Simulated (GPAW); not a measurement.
# Work function of 2H-CrOSe monolayer at several levels, part 2 of 3

How far do functional and basis move the work function of 2H-CrOSe monolayer?

GPAW 26.7.0; GPAW, PAW setups; layer in a repeated cell with vacuum, relaxation of atoms and in-plane cell (the session's first sound run).

So far, upper work function (eV): step 3 (the slab's potential) 6.66.

**4. Self-consistent run: xc = "LDA"**

Level of this step: GPAW, PAW setups; slab in vacuum (GPAW).

The same geometry under LDA, to see how far the functional moves the levels against the vacuum.

Input file run.py:

```python
import json
import numpy as np
from ase import Atoms
from gpaw import GPAW, PW

slab = Atoms(
    ['Se', 'Cr', 'O'],
    positions=[
        [-0.00000, 1.68667, 8.00000],
        [-0.00000, 0.00000, 9.72979],
        [-0.00000, 1.68667, 10.73150]],
    cell=[[2.9214, 0.0, 0.0], [-1.4607, 2.53001, 0.0], [0.0, 0.0, 18.7315]],
    pbc=[True, True, False])

slab.calc = GPAW(mode=PW(500), xc='LDA', kpts={'size': (12, 12, 1), 'gamma': True},
                 occupations={'name': 'fermi-dirac', 'width': 0.05}, nbands='160%',
                 convergence={'density': 1e-05}, maxiter=200,
                 poissonsolver={'dipolelayer': 'xy'},
                 symmetry={'tolerance': 1e-3}, txt='slab.txt')
result = {}
energy = slab.get_potential_energy()
fermi = slab.calc.get_fermi_level()
v = slab.calc.get_electrostatic_potential().mean((0, 1)) - fermi
n = slab.calc.get_pseudo_density().mean((0, 1))
L = slab.cell[2, 2]
z = np.arange(len(v)) * L / len(v)
low, high = slab.positions[:, 2].min(), slab.positions[:, 2].max()
below, above = np.interp([low - 5.8, high + 5.8], z, v)
slopes = [np.interp(x, z, np.gradient(v, z)) for x in (low - 5.8, high + 5.8)]
eps = np.array([[slab.calc.get_eigenvalues(k, s) for k in range(len(slab.calc.get_ibz_k_points()))]
                for s in range(slab.calc.get_number_of_spins())]) - fermi
top, bottom = eps[eps < 0].max(), eps[eps > 0].min()
dipole = slab.get_dipole_moment()[2]
print(f'energy {energy:.4f} eV, Fermi level {fermi:.4f} eV, dipole {dipole:.5f} e A')
print(f'potential 5.8 A off the faces, from the Fermi level: lower {below:.4f} eV, upper {above:.4f} eV')
print(f'slope of the potential there: lower {slopes[0]:.5f}, upper {slopes[1]:.5f} eV/A')
print(f'nearest levels on the mesh: {top:.4f} and {bottom:.4f} eV')
print('magnetic moment', round(slab.get_magnetic_moment(), 3))
result.update(energy=energy, fermi=fermi, dipole=dipole, below=below, above=above, slopes=slopes, edges=[top, bottom],
              z=z.tolist(), v=v.tolist(), n=n.tolist(), positions=slab.positions.tolist(),
              forces=slab.get_forces(apply_constraint=False).tolist(), moments=slab.get_magnetic_moments().tolist())
json.dump(result, open('result.json', 'w'))
```

Started as:

```sh
> OMP_NUM_THREADS=1 OPENBLAS_NUM_THREADS=1 python run.py
```

The program printed:

```text
energy -22.9274 eV, Fermi level -1.6482 eV, dipole -0.11347 e A
potential 5.8 A off the faces, from the Fermi level: lower 4.2253 eV, upper 7.0080 eV
slope of the potential there: lower 0.00048, upper -0.00012 eV/A
nearest levels on the mesh: -0.0462 and 0.0351 eV
magnetic moment 0.0
```

Run time: 30 s. Hardware: 1 thread of Arm Neoverse V1, shared host; peak memory 0.18 GiB.

Numbers from this step:

```yaml
dipole_along_the_normal: -0.1135 e·Å
levels_nearest_the_fermi_level_on_the_mesh: -0.04617, 0.03510 eV from the Fermi level
upper_work_function: 7.008 eV
lower_work_function: 4.225 eV
```

Table of electrostatic potential energy of an electron (without an applied field's), less the Fermi level, planar mean by z:

```
z (Å)  electrostatic potential energy of an electron (without an applied field's), less the Fermi level, planar mean (eV)
  0.0                                                                                                                5.62
  0.5                                                                                                                4.23
  1.0                                                                                                                4.23
  1.5                                                                                                                4.23
  2.0                                                                                                                4.23
  2.5                                                                                                                4.23
  3.0                                                                                                                4.23
  3.5                                                                                                                4.23
  4.0                                                                                                                4.22
  4.5                                                                                                                4.22
  5.0                                                                                                                4.22
  5.5                                                                                                                4.19
  6.0                                                                                                                4.06
  6.5                                                                                                                3.46
  7.0                                                                                                               0.708
  7.5                                                                                                               -10.3
  8.0                                                                                                               -28.0
  8.5                                                                                                               -11.2
  9.0                                                                                                               -5.29
  9.5                                                                                                               -15.1
 10.0                                                                                                               -14.2
 10.5                                                                                                               -9.95
 11.0                                                                                                               -3.60
 11.5                                                                                                                5.40
 12.0                                                                                                                6.77
 12.5                                                                                                                6.97
 13.0                                                                                                                7.00
 13.5                                                                                                                7.00
 14.0                                                                                                                7.01
 14.5                                                                                                                7.01
 15.0                                                                                                                7.01
 15.5                                                                                                                7.01
 16.0                                                                                                                7.01
 16.5                                                                                                                7.01
 17.0                                                                                                                7.01
 17.5                                                                                                                7.01
 18.0                                                                                                                7.01
 18.5                                                                                                                6.51
```

The pseudo valence density, planar mean oscillates, so the rows of the table below give means over windows of 1 Å about each position, cut where the curve ends. Its maxima inside the range that stand out by 2 % of the span (Å: e/Å³): 7.6: 0.481, 8.4: 0.550, 9.7: 0.658, 10.7: 1.01. Its minima: 8.0: 0.255, 9.0: 0.403, 10.1: 0.620.

The pseudo valence density, planar mean by z; means over each step:

z (Å), pseudo valence density, planar mean (e/Å³) and a bar:
```
        4       0.00 
        5       0.00 
        6       0.01 #
        7       0.20 #########
        8       0.41 ##################
        9       0.46 ####################
       10       0.67 ##############################
       11       0.65 #############################
       12       0.04 ##
       13       0.00 
       14       0.00
```

Force by atom:

```
atom  x (eV/Å)  y (eV/Å)  z (eV/Å)  size
 Se1      0.00      0.00      0.72  0.72
 Cr2      0.00      0.00      0.30  0.30
  O3      0.00      0.00     -1.06  1.06
```

The upper face's work function is 7.008 eV, against 6.661 eV in the first plane-wave PBE run at this geometry.

**5. OptPBE vdW: xc = "optPBE-vdW"**

The same geometry under optPBE-vdW, to see how far the functional moves the levels against the vacuum (the van der Waals functionals take revPBE setups).

run.py, as its differences from that of step 4:

```diff
@@ -14,3 +14,3 @@
 
-slab.calc = GPAW(mode=PW(500), xc='LDA', kpts={'size': (12, 12, 1), 'gamma': True},
+slab.calc = GPAW(mode=PW(500), xc='optPBE-vdW', kpts={'size': (12, 12, 1), 'gamma': True},
                  occupations={'name': 'fermi-dirac', 'width': 0.05}, nbands='160%',
```

The program printed:

```text
energy -42.5910 eV, Fermi level -1.5505 eV, dipole -0.11383 e A
potential 5.8 A off the faces, from the Fermi level: lower 4.1719 eV, upper 6.9633 eV
slope of the potential there: lower 0.00049, upper -0.00012 eV/A
nearest levels on the mesh: -0.0467 and 0.0361 eV
magnetic moment 0.0
```

Run time: 32 s. Hardware: 1 thread; peak memory 0.32 GiB.

Numbers from this step:

| Item | Value |
| --- | --- |
| dipole along the normal | -0.1138 e·Å |
| levels nearest the Fermi level on the mesh | -0.04668, 0.03613 eV from the Fermi level |
| upper work function | 6.963 eV |
| lower work function | 4.172 eV |

The electrostatic potential energy of an electron (without an applied field's), less the Fermi level, planar mean by z:

z (Å), electrostatic potential energy of an electron (without an applied field's), less the Fermi level, planar mean (eV) and a bar from the least value:
```
      0.0        5.6 #############################
      0.5        4.2 ############################
      1.0        4.2 ############################
      1.5        4.2 ############################
      2.0        4.2 ############################
      2.5        4.2 ############################
      3.0        4.2 ############################
      3.5        4.2 ############################
      4.0        4.2 ############################
      4.5        4.2 ############################
      5.0        4.2 ############################
      5.5        4.1 ############################
      6.0        4.0 ###########################
      6.5        3.3 ###########################
      7.0        0.5 #########################
      7.5      -10.5 ###############
      8.0      -28.3 
      8.5      -11.5 ##############
      9.0       -5.6 ###################
      9.5      -15.3 ###########
     10.0      -14.4 ############
     10.5      -10.1 ###############
     11.0       -3.7 #####################
     11.5        5.3 #############################
     12.0        6.7 ##############################
     12.5        6.9 ##############################
     13.0        7.0 ##############################
     13.5        7.0 ##############################
     14.0        7.0 ##############################
     14.5        7.0 ##############################
     15.0        7.0 ##############################
     15.5        7.0 ##############################
     16.0        7.0 ##############################
     16.5        7.0 ##############################
     17.0        7.0 ##############################
     17.5        7.0 ##############################
     18.0        7.0 ##############################
     18.5        6.5 ##############################
```

The upper face's work function is 6.963 eV, against 6.661 eV in the first plane-wave PBE run at this geometry.

**6. Self-consistent run: xc = "vdW-DF2"**

The same geometry under vdW-DF2, to see how far the functional moves the levels against the vacuum (the van der Waals functionals take revPBE setups).

run.py, as its differences from that of step 5:

```diff
@@ -14,3 +14,3 @@
 
-slab.calc = GPAW(mode=PW(500), xc='optPBE-vdW', kpts={'size': (12, 12, 1), 'gamma': True},
+slab.calc = GPAW(mode=PW(500), xc='vdW-DF2', kpts={'size': (12, 12, 1), 'gamma': True},
                  occupations={'name': 'fermi-dirac', 'width': 0.05}, nbands='160%',
```

The program printed:

```text
energy -141.6769 eV, Fermi level -1.6928 eV, dipole -0.11984 e A
potential 5.8 A off the faces, from the Fermi level: lower 4.3060 eV, upper 7.2447 eV
slope of the potential there: lower -0.00005, upper -0.00001 eV/A
nearest levels on the mesh: -0.0491 and 0.0352 eV
magnetic moment 0.0
```

It took 59 s on 1 thread; peak memory 0.32 GiB.

This step gave:

| Property | Result |
| --- | --- |
| dipole along the normal | -0.1198 e·Å |
| levels nearest the Fermi level on the mesh | -0.04905, 0.03517 eV from the Fermi level |
| upper work function | 7.245 eV |
| lower work function | 4.306 eV |

Table of electrostatic potential energy of an electron (without an applied field's), less the Fermi level, planar mean by z:

z (Å), electrostatic potential energy of an electron (without an applied field's), less the Fermi level, planar mean (eV) and a bar from the least value:
```
        0        5.8 #############################
        1        4.3 ############################
        2        4.3 ############################
        3        4.3 ############################
        4        4.3 ############################
        5        4.3 ############################
        6        4.1 ###########################
        7        0.5 ########################
        8      -28.3 
        9       -5.8 ###################
       10      -14.4 ############
       11       -3.5 #####################
       12        7.0 ##############################
       13        7.2 ##############################
       14        7.2 ##############################
       15        7.2 ##############################
       16        7.2 ##############################
       17        7.2 ##############################
       18        7.2 ##############################
```

The upper face's work function is 7.245 eV, against 6.661 eV in the first plane-wave PBE run at this geometry.

**7. Self-consistent run: xc = "revPBE"**

The same geometry under revPBE, to see how far the functional moves the levels against the vacuum.

run.py, as its differences from that of step 6:

```diff
@@ -14,3 +14,3 @@
 
-slab.calc = GPAW(mode=PW(500), xc='vdW-DF2', kpts={'size': (12, 12, 1), 'gamma': True},
+slab.calc = GPAW(mode=PW(500), xc='revPBE', kpts={'size': (12, 12, 1), 'gamma': True},
                  occupations={'name': 'fermi-dirac', 'width': 0.05}, nbands='160%',
```

The program printed:

```text
energy -19.1623 eV, Fermi level -1.2214 eV, dipole -0.10986 e A
potential 5.8 A off the faces, from the Fermi level: lower 3.8339 eV, upper 6.5282 eV
slope of the potential there: lower 0.00047, upper -0.00012 eV/A
nearest levels on the mesh: -0.0439 and 0.0379 eV
magnetic moment 0.0
```

The job ended after 23 s (1 thread; peak memory 0.19 GiB).

Numbers from this step:

| Property | Result |
| --- | --- |
| dipole along the normal | -0.1099 e·Å |
| levels nearest the Fermi level on the mesh | -0.04391, 0.03795 eV from the Fermi level |
| upper work function | 6.528 eV |
| lower work function | 3.834 eV |

Table of electrostatic potential energy of an electron (without an applied field's), less the Fermi level, planar mean by z:

z (Å), electrostatic potential energy of an electron (without an applied field's), less the Fermi level, planar mean (eV) and a bar from the least value:
```
      0.0        5.2 #############################
      0.5        3.8 ############################
      1.0        3.8 ############################
      1.5        3.8 ############################
      2.0        3.8 ############################
      2.5        3.8 ############################
      3.0        3.8 ############################
      3.5        3.8 ############################
      4.0        3.8 ############################
      4.5        3.8 ############################
      5.0        3.8 ############################
      5.5        3.8 ############################
      6.0        3.7 ############################
      6.5        3.1 ###########################
      7.0        0.4 #########################
      7.5      -10.7 ###############
      8.0      -28.4 
      8.5      -11.6 ##############
      9.0       -5.7 ###################
      9.5      -15.5 ###########
     10.0      -14.6 ############
     10.5      -10.4 ###############
     11.0       -4.0 #####################
     11.5        4.9 #############################
     12.0        6.3 ##############################
     12.5        6.5 ##############################
     13.0        6.5 ##############################
     13.5        6.5 ##############################
     14.0        6.5 ##############################
     14.5        6.5 ##############################
     15.0        6.5 ##############################
     15.5        6.5 ##############################
     16.0        6.5 ##############################
     16.5        6.5 ##############################
     17.0        6.5 ##############################
     17.5        6.5 ##############################
     18.0        6.5 ##############################
     18.5        6.0 ##############################
```

The upper face's work function is 6.528 eV, against 6.661 eV in the first plane-wave PBE run at this geometry.

(Continued in part 3 of 3.)

[Logs are printed without paths, hosts, clocks, repeated set-up lines and the standing remarks that a program may print on its own settings, such as how far it seeks lower states.]

[Hosts, paths, dates, database ids (printed as entryN), source tags and the programs' standing remarks are cut or masked in the printed files.]
